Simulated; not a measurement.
**Converging the field response of a BaCeO3 (001), CeO2 faces film**

Aim: a convergence study of the equivalent conductor thickness of a BaCeO3 (001), CeO2 faces film, with the cost of each setting.

Program: an electronic-structure code. Level of theory: plane-wave DFT, PBE, built-in PAW, in the first sound run; inputs show where later runs differ. Results are calculated unless marked as measured.

### Step 1. Set-up

The cell holds 13 atoms: 3 Ce, 8 O and 2 Ba. Cell: a = 4.440 Å, b = 4.440 Å, c = 26.880 Å, α = 90.0°, β = 90.0°, γ = 90.0°. It derives from BaCeO3 (perovskite BaCeO3). Vacuum lies along c.

### Step 2. Run, setting first choice

The first choice: the default cutoff of 420 eV, a 6×6×1 mesh, 18 Å of vacuum, 0.1 V/Å and a tight threshold. Each later run changes one input against this one; other functionals and files bring their own cutoffs.

Contents of input.yaml:

```yaml
crystal:
  lattice:
    - [4.44, 0.0, 0.0]
    - [0.0, 4.44, 0.0]
    - [0.0, 0.0, 26.88]
  atoms:
    - { symbol: Ce, position: [0.5, 0.5, 0.3348214286] }
    - { symbol: O, position: [0.0, 0.5, 0.3348214286] }
    - { symbol: O, position: [0.5, 0.0, 0.3348214286] }
    - { symbol: Ba, position: [0.0, 0.0, 0.4174107143] }
    - { symbol: O, position: [0.5, 0.5, 0.4174107143] }
    - { symbol: Ce, position: [0.5, 0.5, 0.5] }
    - { symbol: O, position: [0.0, 0.5, 0.5] }
    - { symbol: O, position: [0.5, 0.0, 0.5] }
    - { symbol: Ba, position: [0.0, 0.0, 0.5825892857] }
    - { symbol: O, position: [0.5, 0.5, 0.5825892857] }
    - { symbol: Ce, position: [0.5, 0.5, 0.6651785714] }
    - { symbol: O, position: [0.0, 0.5, 0.6651785714] }
    - { symbol: O, position: [0.5, 0.0, 0.6651785714] }
kpoints:
  mp_grid: { grid: [6, 6, 1] }
hamiltonian:
  xc: pbe
scf:
  occupations: { method: fixed }
  convergence: { dr2_threshold: 1.0e-10 }
efield:
  axis: 3
  dipole_correction: true
  ramp_position: 0.97
  ramp_width: 0.06
  amplitude: 0.1
output:
  write_potential: true
  write_density: true
  volumetric_format: npy
```

Started as:

```bash
> dft run input.yaml --threads 4 --pin off --max-ram 6144MiB --backend cpu --events-out ev --progress --plain --runs-dir out
```

Numbers of over 12 decimals in the logs are rounded to 6 here.

The program printed:

```text
Engine: dft, x86_64-unknown-linux-gnu
Pseudopotentials: kind: paw
Pseudopotential: Ce, paw, valence charge 12, recommended cutoff 420 eV (normal), Ce.paw
Pseudopotential: O, paw, valence charge 6, recommended cutoff 420 eV (normal), O.paw
Pseudopotential: Ba, paw, valence charge 10, recommended cutoff 420 eV (normal), Ba.paw
Functional definition: PBE
  parameter kappa = 0.804
  parameter beta = 0.066725
  exchange = pbe_x(kappa = kappa, mu = beta*pi^2/3)
  correlation = pbe_c(beta = beta)
Crystal: 13 atoms, lattice volume = 529.902 Å³
Basis set: ecut = 420 eV, 10433 PW (Γ)
Bands: 65, of which v1, the nominal top of the filled ones, is band 52 counted from 1 (51 counted from 0)
Symmetry: 8 space group operations
k-points: 10 of 36
Non-local potential: Ce, projectors of the file, l = 0: 3, l = 1: 2, l = 2: 2, l = 3: 3
Non-local potential: O, projectors of the file, l = 0: 2, l = 1: 2, l = 2: 1
Non-local potential: Ba, projectors of the file, l = 0: 3, l = 1: 2, l = 2: 2, l = 3: 2
PAW form: soft (Blöchl's): semilocal exchange-correlation on the pseudo side does not see the compensation charge
PAW one-centre angular grid: Ce, 590 points (default); XC on 64 Gauss nodes
PAW one-centre angular grid: O, 110 points (default); XC on 64 Gauss nodes
PAW one-centre angular grid: Ba, 194 points (default); XC on 64 Gauss nodes
Initial density: superposition of atomic densities (neutral atoms: chi_scale 0, normalization atom, screened)
Initial wavefunctions: pseudopotential atomic-orbital guess
Functional: x = pbe(κ = 0.804, μ = 0.219515), c = pbe(β = 0.066725)
SCF iter   1: F=—  HF=-36207.288968 eV  |F-HF|=—  |Δ(HF+E_count)|=         —  Δρ=1.19e-1  dr2=8.98e1  ethr=3.10e-3  p=0.134 e·Å  D=4.59e-2 V/Å  ΔV_dip=-1.23 eV  dr2_dipole=2.77e-3  V_vac-E_F(+/−)=12.76/11.54 eV  ⟨swp⟩=4.8  Hψ=2398  notcnv=0  defer=86
efield: sawtooth ramp at fractional position 0.9700 (set: `efield.ramp_position`, or a place that a band, a saddle search or an elastic batch's reference lends), width 0.0600; the density the first Hamiltonian is built on has a dipole p = 0.134 e·Å; the dipole correction subtracts the counter field D = 4.59e-2 V/Å, which shifts the + side's vacuum level by -1.23 eV against the − side's; the planar-averaged density in the ramp window peaks in size at 7.8e-7 e/Å³
preconditioner: auto → Resta (q_TF=auto, 2.080 Å⁻¹)  ε∞=2.4  [insulator: Δε(μ)=5.661 eV  Ē_g=13.704 eV  n_scr=88 (ndim 8)  ℏωp=16.0 eV  f_vac=0.505  ε∞_Penn≈2.4  vacuum switching on, ρ_ref=1.4e-2 e/Å³]
SCF iter   2: F=—  HF=-36230.181146 eV  |F-HF|=—  |Δ(HF+E_count)|=    2.29e1  Δρ=5.96e-1  dr2=2.35e3  ethr=3.10e-3  p=0.102 e·Å  D=3.47e-2 V/Å  ΔV_dip=-0.93 eV  dr2_dipole=7.85e0  V_vac-E_F(+/−)=8.38/6.86 eV  ⟨swp⟩=5.7  Hψ=2018  notcnv=0  defer=89  κ⁻¹=1.0e0(r=1)
SCF iter   3: F=—  HF=-36193.227130 eV  |F-HF|=—  |Δ(HF+E_count)|=    3.70e1  Δρ=6.60e-2  dr2=4.12e1  ethr=3.10e-3  p=0.306 e·Å  D=1.05e-1 V/Å  ΔV_dip=-2.81 eV  dr2_dipole=2.48e0  V_vac-E_F(+/−)=5.57/5.92 eV  ⟨swp⟩=4.0  Hψ=1916  notcnv=0  defer=71  κ⁻¹=7.6e-3(r=2)
SCF iter   4: F=—  HF=-36192.198875 eV  |F-HF|=—  |Δ(HF+E_count)|=    1.03e0  Δρ=6.34e-2  dr2=2.49e1  ethr=3.10e-3  p=-0.097 e·Å  D=-3.33e-2 V/Å  ΔV_dip=0.89 eV  dr2_dipole=1.10e-1  V_vac-E_F(+/−)=6.68/3.33 eV  ⟨swp⟩=8.0  Hψ=2466  notcnv=0  defer=106  κ⁻¹=1.6e-3(r=3)
SCF iter   5: F=—  HF=-36189.792241 eV  |F-HF|=—  |Δ(HF+E_count)|=    2.41e0  Δρ=5.27e-2  dr2=1.74e1  ethr=3.10e-3  p=0.057 e·Å  D=1.93e-2 V/Å  ΔV_dip=-0.52 eV  dr2_dipole=5.32e-3  V_vac-E_F(+/−)=6.04/4.10 eV  ⟨swp⟩=5.3  Hψ=1559  notcnv=0  defer=92  κ⁻¹=6.3e-5(r=4)
SCF iter   6: F=—  HF=-36187.318047 eV  |F-HF|=—  |Δ(HF+E_count)|=    2.47e0  Δρ=3.50e-2  dr2=8.47e0  ethr=3.10e-3  p=0.230 e·Å  D=7.86e-2 V/Å  ΔV_dip=-2.11 eV  dr2_dipole=6.61e-2  V_vac-E_F(+/−)=4.21/3.87 eV  ⟨swp⟩=5.0  Hψ=1526  notcnv=0  defer=77  κ⁻¹=4.7e-5(r=5)
SCF iter   7: F=—  HF=-36186.439640 eV  |F-HF|=—  |Δ(HF+E_count)|=   8.78e-1  Δρ=2.64e-2  dr2=5.19e0  ethr=3.10e-3  p=0.268 e·Å  D=9.15e-2 V/Å  ΔV_dip=-2.46 eV  dr2_dipole=1.20e-1  V_vac-E_F(+/−)=3.60/3.61 eV  ⟨swp⟩=2.1  Hψ=728  notcnv=0  defer=86  κ⁻¹=9.3e-6(r=6)
SCF iter   8: F=—  HF=-36185.921788 eV  |F-HF|=—  |Δ(HF+E_count)|=   5.18e-1  Δρ=2.07e-2  dr2=3.18e0  ethr=3.10e-3  p=0.231 e·Å  D=7.90e-2 V/Å  ΔV_dip=-2.12 eV  dr2_dipole=7.38e-2  V_vac-E_F(+/−)=4.01/3.67 eV  ⟨swp⟩=2.2  Hψ=933  notcnv=0  defer=89  κ⁻¹=2.6e-6(r=7)
SCF iter   9: F=—  HF=-36185.668887 eV  |F-HF|=—  |Δ(HF+E_count)|=   2.53e-1  Δρ=1.67e-2  dr2=2.08e0  ethr=3.06e-3  p=0.198 e·Å  D=6.76e-2 V/Å  ΔV_dip=-1.82 eV  dr2_dipole=4.33e-2  V_vac-E_F(+/−)=4.35/3.71 eV  ⟨swp⟩=2.0  Hψ=616  notcnv=0  defer=93  κ⁻¹=9.9e-7(r=8)
SCF iter  10: F=—  HF=-36185.429471 eV  |F-HF|=—  |Δ(HF+E_count)|=   2.39e-1  Δρ=1.10e-2  dr2=9.00e-1  ethr=2.00e-3  p=0.167 e·Å  D=5.71e-2 V/Å  ΔV_dip=-1.54 eV  dr2_dipole=2.03e-2  V_vac-E_F(+/−)=4.72/3.80 eV  ⟨swp⟩=2.7  Hψ=856  notcnv=0  defer=98  κ⁻¹=2.5e-7(r=8)
[...]
SCF iter  14: F=—  HF=-36185.261912 eV  |F-HF|=—  |Δ(HF+E_count)|=   2.17e-4  Δρ=3.99e-4  dr2=9.93e-4  ethr=2.50e-6  p=0.102 e·Å  D=3.48e-2 V/Å  ΔV_dip=-0.94 eV  dr2_dipole=5.85e-9  V_vac-E_F(+/−)=5.18/3.66 eV  ⟨swp⟩=4.4  Hψ=1225  notcnv=0  defer=106  κ⁻¹=8.7e-5(r=8)
SCF iter  15: F=—  HF=-36185.261877 eV  |F-HF|=—  |Δ(HF+E_count)|=   3.50e-5  Δρ=3.22e-4  dr2=6.76e-4  ethr=9.54e-7  p=0.102 e·Å  D=3.49e-2 V/Å  ΔV_dip=-0.94 eV  dr2_dipole=1.01e-6  V_vac-E_F(+/−)=5.19/3.67 eV  ⟨swp⟩=3.0  Hψ=1308  notcnv=0  defer=105  κ⁻¹=6.5e-5(r=8)
SCF iter  16: F=—  HF=-36185.261793 eV  |F-HF|=—  |Δ(HF+E_count)|=   8.45e-5  Δρ=6.86e-5  dr2=2.84e-5  ethr=6.50e-7  p=0.102 e·Å  D=3.47e-2 V/Å  ΔV_dip=-0.93 eV  dr2_dipole=6.91e-8  V_vac-E_F(+/−)=5.18/3.66 eV  ⟨swp⟩=2.8  Hψ=814  notcnv=0  defer=104  κ⁻¹=1.3e-5(r=8)
SCF iter  17: F=—  HF=-36185.261799 eV  |F-HF|=—  |Δ(HF+E_count)|=   5.89e-6  Δρ=1.49e-5  dr2=1.05e-6  ethr=2.73e-8  p=0.102 e·Å  D=3.48e-2 V/Å  ΔV_dip=-0.93 eV  dr2_dipole=1.61e-9  V_vac-E_F(+/−)=5.18/3.66 eV  ⟨swp⟩=2.1  Hψ=951  notcnv=0  defer=91  κ⁻¹=1.9e-6(r=8)
SCF iter  18: F=—  HF=-36185.261655 eV  |F-HF|=—  |Δ(HF+E_count)|=   1.43e-4  Δρ=6.56e-6  dr2=1.21e-7  ethr=1.01e-9  p=0.102 e·Å  D=3.48e-2 V/Å  ΔV_dip=-0.93 eV  dr2_dipole=2.71e-10  V_vac-E_F(+/−)=5.18/3.66 eV  ⟨swp⟩=2.1  Hψ=1073  notcnv=0  defer=89  κ⁻¹=4.0e-7(r=8)
SCF iter  19: F=—  HF=-36185.261655 eV  |F-HF|=—  |Δ(HF+E_count)|=   6.25e-8  Δρ=2.92e-6  dr2=3.58e-8  ethr=1.16e-10  p=0.102 e·Å  D=3.48e-2 V/Å  ΔV_dip=-0.93 eV  dr2_dipole=3.86e-12  V_vac-E_F(+/−)=5.18/3.66 eV  ⟨swp⟩=2.0  Hψ=1090  notcnv=0  defer=89  κ⁻¹=1.9e-7(r=8)
SCF iter  20: F=—  HF=-36185.261655 eV  |F-HF|=—  |Δ(HF+E_count)|=   1.01e-8  Δρ=8.31e-7  dr2=3.53e-9  ethr=3.44e-11  p=0.102 e·Å  D=3.48e-2 V/Å  ΔV_dip=-0.93 eV  dr2_dipole=2.79e-12  V_vac-E_F(+/−)=5.18/3.66 eV  ⟨swp⟩=2.0  Hψ=850  notcnv=0  defer=89  κ⁻¹=3.8e-7(r=8)
SCF iter  21: F=—  HF=-36185.261655 eV  |F-HF|=—  |Δ(HF+E_count)|=   1.72e-9  Δρ=4.45e-7  dr2=8.28e-10  ethr=3.39e-12  p=0.102 e·Å  D=3.48e-2 V/Å  ΔV_dip=-0.93 eV  dr2_dipole=2.28e-12  V_vac-E_F(+/−)=5.18/3.66 eV  ⟨swp⟩=2.0  Hψ=998  notcnv=0  defer=89  κ⁻¹=2.3e-7(r=8)
SCF iter  22: F=—  HF=-36185.261655 eV  |F-HF|=—  |Δ(HF+E_count)|=  3.57e-10  Δρ=1.83e-7  dr2=1.21e-10  ethr=1.00e-12  p=0.102 e·Å  D=3.48e-2 V/Å  ΔV_dip=-0.93 eV  dr2_dipole=1.97e-13  V_vac-E_F(+/−)=5.18/3.66 eV  ⟨swp⟩=2.0  Hψ=863  notcnv=0  defer=89  κ⁻¹=4.3e-8(r=8)
SCF iter  23: F=-36185.261655 eV  HF=-36185.261655 eV  |F-HF|=1.16e-10  |Δ(HF+E_count)|=  1.02e-10  Δρ=7.80e-8  dr2=3.02e-11  ethr=1.00e-12  p=0.102 e·Å  D=3.48e-2 V/Å  ΔV_dip=-0.93 eV  dr2_dipole=1.46e-13  V_vac-E_F(+/−)=5.18/3.66 eV  ⟨swp⟩=14.3  Hψ=3200  notcnv=0
SCF 1 converged in 23 iterations: F = -36185.261655 eV  dr2 = 3.02e-11
  greatest PAW one-centre occupation: 0.989 electrons in one spin orbital (limit 2), on the Ce atom at site 5 (counted from 0), in its partial waves of l = 0
WARN: The output density's exchange-correlation potential varies sharply where the density is thin. Do not read a vacuum level from v_tot or v_xc, or from such a field of the output density. On a cell that repeats whose density bears no net charge and no dipole along the vacuum's axis use v_es (v_loc + v_h of the components); under efield.dipole_correction with no amplitude use v_es + v_field, which holds any externa [...]
SCF converged after 23 iterations
Stability not checked: this state was not tested for a lower state beside it, because the mixer in use, unlike msr1, does not test its closes by its own steps (another_mixer; see scf.mixing.algorithm and scf.lower_state_search)
Free energy (F): -36185.261655 eV
Harris-Foulkes:  -36185.261655 eV  (|F-HF|=1.16e-10)
Internal energy: -36185.261655 eV  (E = F + TS)
E sigma→0 (E₀):  -36185.261655 eV
Fermi energy:    1.205838 eV
Dipole field:    D = 0.034757 V/Å  (p = 0.101784 e·Å, saw-weighted, corrected)
Work function:   not extracted (applied field tilts the vacuum); planar V_es + V_field profile in the machine report
Levels:          The Fermi level and band energies are counted from a zero that moves with the ramp; work functions are not
--- Per-component energies (eV) ---
  E_band       = -923.143818
  E_kinetic    = 2888.047506
  E_local      = -78803.068235  (includes V_loc(G=0)·N_el)
  E_nonlocal   = 315.701971
  E_hartree    = 38350.532423
  E_xc         = -1618.844451
  E_vxc        = -1795.929632  (∫ρ·V_xc dr)
  E_paw        = -28127.523561  (= ΣΔE_a)
  E_vpaw       = -228.972901  (= ΣTr[D̂ρ^β])
  E_aug_tail   = 0.019208  (compensation charges beyond the density's cutoff)
  E_efield     = -0.008410  (sawtooth field / dipole correction)
  E_vefield    = -0.006641  (∫n·V_field dr)
  E_ewald      = 30809.881894
  E_smearing   = -0.000000  (= −TS)
  E_closure    = -0.000000  (closes the sum)
  Σ components = -36185.261655   (vs F -36185.261655, Δ=0.00e0)
--- Band table (eV; the first three rows and the last of 10) ---
  k-point 0: bands = [... 48 lower, 0.9249, 0.9249, 1.0589, 1.0589, 2.9335, 3.0899, 3.1867, 3.2150, ... 9 higher]
  k-point 1: bands = [... 48 lower, 0.5880, 0.8219, 0.8834, 1.0114, 2.9329, 3.0897, 3.1217, 3.1482, ... 9 higher]
  k-point 2: bands = [... 48 lower, 0.3683, 0.7700, 0.8251, 0.9413, 2.9301, 3.0218, 3.0527, 3.0872, ... 9 higher]
  k-point 9: bands = [... 48 lower, 0.4867, 0.5799, 1.0389, 1.2058, 2.9139, 2.9826, 2.9999, 2.9999, ... 9 higher]
```

The job ended after 14 s (4 threads of Intel Xeon Platinum 8488C (Sapphire Rapids), shared host; peak memory 1.3 GiB).

The column dr2 measures how far the density is from self-consistency, as an energy; F and HF (Harris–Foulkes) agree once it is small.

This step gave:

```yaml
gap_on_the_k_mesh: 1.708 eV
dipole_along_the_normal: 0.1018 e·Å
equivalent_conductor_thickness_p_eps_0ae: 9.343 Å
```

Running mean over 4.44 Å of the planar mean, with the applied field; the ramp of the sawtooth is left out. The electron's electrostatic potential energy less the highest filled level by z:

z (Å), electron's electrostatic potential energy less the highest filled level (eV) and a bar from the least value:
```
        4       3.98 ###########################
        5       4.06 ###########################
        6       3.89 ###########################
        7       1.40 ##################
        8      -0.18 #############
        9      -2.04 #######
       10      -3.87 #
       11      -4.21 
       12      -4.28 
       13      -4.28 
       14      -4.26 
       15      -4.21 
       16      -4.10 #
       17      -3.63 ##
       18      -1.52 #########
       19       0.22 ###############
       20       2.21 #####################
       21       4.56 #############################
       22       4.84 ##############################
       23       4.94 ##############################
```

The dipole corresponds to a conductor 9.343 Å thick.

### Step 3. Run, box 26.9 Å

input.yaml: that of step 2 with these lines changed.

```diff
@@ -32,2 +32,4 @@
   amplitude: 0.1
+basis:
+  ecutwfc: "250 eV"
 output:
```

The program printed:

```text
Warning: basis.ecutwfc = 250 eV is below the records' recommended 420 eV, and the density's cutoff is lower with it unless basis.ecutrho_ratio is high enough to keep the records' density cutoff: compare with a run at a higher cutoff
[...]
Crystal: 13 atoms, lattice volume = 529.902 Å³
Basis set: ecut = 250 eV, 4729 PW (Γ)
[...]
k-point 0: bands = [... 48 lower, 0.8836, 0.8836, 1.0186, 1.0186, 2.8771, 3.0297, 3.1346, 3.1583, ... 9 higher]
  k-point 1: bands = [... 48 lower, 0.5311, 0.7617, 0.8343, 0.9606, 2.8669, 3.0212, 3.0626, 3.0856, ... 9 higher]
  k-point 2: bands = [... 48 lower, 0.3761, 0.7205, 0.7693, 0.8872, 2.8653, 2.9569, 2.9783, 3.0204, ... 9 higher]
  k-point 9: bands = [... 48 lower, 0.4814, 0.5920, 1.0518, 1.2211, 2.8528, 2.9065, 2.9377, 2.9377, ... 9 higher]
[key lines of the parts left out:]
SCF converged after 24 iterations
Free energy (F): -36169.487995 eV
Fermi energy:    1.221094 eV
Dipole field:    D = 0.034856 V/Å  (p = 0.102074 e·Å, saw-weighted, corrected)
```

It took 7.1 s on 4 threads; peak memory 0.81 GiB; 25 s of CPU time.

The dipole corresponds to a conductor 9.369 Å thick, +0.29 % from the first choice, at 0.48 times its CPU time.

### Step 4. Run, box 26.9 Å (run 2)

input.yaml: that of step 3 with these lines changed.

```diff
@@ -33,3 +33,3 @@
 basis:
-  ecutwfc: "250 eV"
+  ecutwfc: "330 eV"
 output:
```

The program printed:

```text
[...]
Crystal: 13 atoms, lattice volume = 529.902 Å³
Basis set: ecut = 330 eV, 7271 PW (Γ)
Bands: 65, of which v1, the nominal top of the filled ones, is band 52 counted from 1 (51 counted from 0)
Symmetry: 8 space group operations
k-points: 10 of 36
[...]
k-point 0: bands = [... 48 lower, 0.9249, 0.9249, 1.0579, 1.0579, 2.9333, 3.0898, 3.1877, 3.2151, ... 9 higher]
  k-point 1: bands = [... 48 lower, 0.5893, 0.8208, 0.8836, 1.0115, 2.9327, 3.0896, 3.1222, 3.1486, ... 9 higher]
  k-point 2: bands = [... 48 lower, 0.3646, 0.7687, 0.8245, 0.9399, 2.9297, 3.0221, 3.0528, 3.0869, ... 9 higher]
  k-point 9: bands = [... 48 lower, 0.4827, 0.5770, 1.0365, 1.2035, 2.9137, 2.9836, 3.0001, 3.0001, ... 9 higher]
[key lines of the parts left out:]
SCF converged after 22 iterations
Free energy (F): -36183.848979 eV
Fermi energy:    1.203458 eV
Dipole field:    D = 0.034757 V/Å  (p = 0.101784 e·Å, saw-weighted, corrected)
```

Elapsed: 9.9 s, on 4 threads; peak memory 1 GiB; 38 s of CPU time.

The dipole corresponds to a conductor 9.343 Å thick, +0.00 % from the first choice, at 0.73 times its CPU time.

### Step 5. Run, box 26.9 Å (run 3)

input.yaml: that of step 4 with these lines changed.

```diff
@@ -33,3 +33,3 @@
 basis:
-  ecutwfc: "330 eV"
+  ecutwfc: "600 eV"
 output:
```

The program printed:

```text
[...]
Crystal: 13 atoms, lattice volume = 529.902 Å³
Basis set: ecut = 600 eV, 17683 PW (Γ)
Bands: 65, of which v1, the nominal top of the filled ones, is band 52 counted from 1 (51 counted from 0)
Symmetry: 8 space group operations
k-points: 10 of 36
[...]
k-point 0: bands = [... 48 lower, 0.9254, 0.9254, 1.0593, 1.0593, 2.9330, 3.0894, 3.1864, 3.2146, ... 9 higher]
  k-point 1: bands = [... 48 lower, 0.5883, 0.8222, 0.8839, 1.0118, 2.9324, 3.0892, 3.1213, 3.1478, ... 9 higher]
  k-point 2: bands = [... 48 lower, 0.3683, 0.7702, 0.8255, 0.9415, 2.9296, 3.0213, 3.0522, 3.0867, ... 9 higher]
  k-point 9: bands = [... 48 lower, 0.4868, 0.5800, 1.0387, 1.2056, 2.9135, 2.9821, 2.9994, 2.9994, ... 9 higher]
[key lines of the parts left out:]
SCF converged after 22 iterations
Free energy (F): -36185.311432 eV
Fermi energy:    1.205566 eV
Dipole field:    D = 0.034757 V/Å  (p = 0.101784 e·Å, saw-weighted, corrected)
```

Elapsed: 23 s, on 4 threads; peak memory 1.9 GiB; 89 s of CPU time.

The dipole corresponds to a conductor 9.343 Å thick, +0.00 % from the first choice, at 1.7 times its CPU time.

### Step 6. Single point, box 26.9 Å

input.yaml: that of step 5 with these lines changed.

```diff
@@ -20,3 +20,3 @@
 kpoints:
-  mp_grid: { grid: [6, 6, 1] }
+  mp_grid: { grid: [1, 1, 1] }
 hamiltonian:
@@ -32,4 +32,2 @@
   amplitude: 0.1
-basis:
-  ecutwfc: "600 eV"
 output:
```

The program printed:

```text
[...]
Crystal: 13 atoms, lattice volume = 529.902 Å³
Basis set: ecut = 420 eV, 10433 PW (Γ)
Bands: 65, of which v1, the nominal top of the filled ones, is band 52 counted from 1 (51 counted from 0)
Symmetry: 8 space group operations
k-points: 1
[...]
Internal energy: -36170.658754 eV  (E = F + TS)
E sigma→0 (E₀):  -36170.658754 eV
Fermi energy:    1.638336 eV
Dipole field:    D = 0.036279 V/Å  (p = 0.106240 e·Å, saw-weighted, corrected)
Work function:   not extracted (applied field tilts the vacuum); planar V_es + V_field profile in the machine report
[...]
--- Band table (eV) ---
  k-point 0: bands = [... 48 lower, 1.4920, 1.4920, 1.6383, 1.6383, 4.0802, 4.2531, 4.3935, 4.4015, ... 9 higher]
[key lines of the parts left out:]
SCF converged after 22 iterations
Free energy (F): -36170.658754 eV
```

Run time: 1.8 s. Hardware: 4 threads; peak memory 0.61 GiB; 5.6 s of CPU time.

The dipole corresponds to a conductor 9.752 Å thick, +4.38 % from the first choice, at 0.11 times its CPU time.

### Step 7. Single point, box 26.9 Å (run 2)

input.yaml: that of step 6 with these lines changed.

```diff
@@ -20,3 +20,3 @@
 kpoints:
-  mp_grid: { grid: [1, 1, 1] }
+  mp_grid: { grid: [2, 2, 1] }
 hamiltonian:
```

The program printed:

```text
[...]
Crystal: 13 atoms, lattice volume = 529.902 Å³
Basis set: ecut = 420 eV, 10433 PW (Γ)
Bands: 65, of which v1, the nominal top of the filled ones, is band 52 counted from 1 (51 counted from 0)
Symmetry: 8 space group operations
k-points: 3 of 4
[...]
Work function:   not extracted (applied field tilts the vacuum); planar V_es + V_field profile in the machine report
[...]
--- Band table (eV) ---
  k-point 0: bands = [... 48 lower, 0.9470, 0.9470, 1.0876, 1.0876, 3.1151, 3.2737, 3.3549, 3.3925, ... 9 higher]
  k-point 1: bands = [... 48 lower, 0.4727, 0.7829, 0.8270, 0.9521, 3.1100, 3.1903, 3.2046, 3.2263, ... 9 higher]
  k-point 2: bands = [... 48 lower, 0.5091, 0.5626, 1.0290, 1.1981, 3.0947, 3.1708, 3.1856, 3.1856, ... 9 higher]
[key lines of the parts left out:]
SCF converged after 24 iterations
Free energy (F): -36185.295388 eV
Fermi energy:    1.198108 eV
Dipole field:    D = 0.034699 V/Å  (p = 0.101613 e·Å, saw-weighted, corrected)
```

Run time: 3.3 s. Hardware: 4 threads; peak memory 1 GiB.

The dipole corresponds to a conductor 9.327 Å thick, -0.17 % from the first choice, at 0.23 times its CPU time.

[end of part 1 of 3]

[Logs are printed without paths, hosts, clocks, repeated set-up lines and the standing remarks that a program may print on its own settings, such as how far it seeks lower states.]

[Hosts, paths, dates, database ids (printed as entryN), source tags and the programs' standing remarks are cut or masked in the printed files.]

[Maps of the electrostatic potential energy from the program leave out the sawtooth potential of an applied field or a dipole correction, so their vacuum need not be flat; planar profiles and work functions include it.]
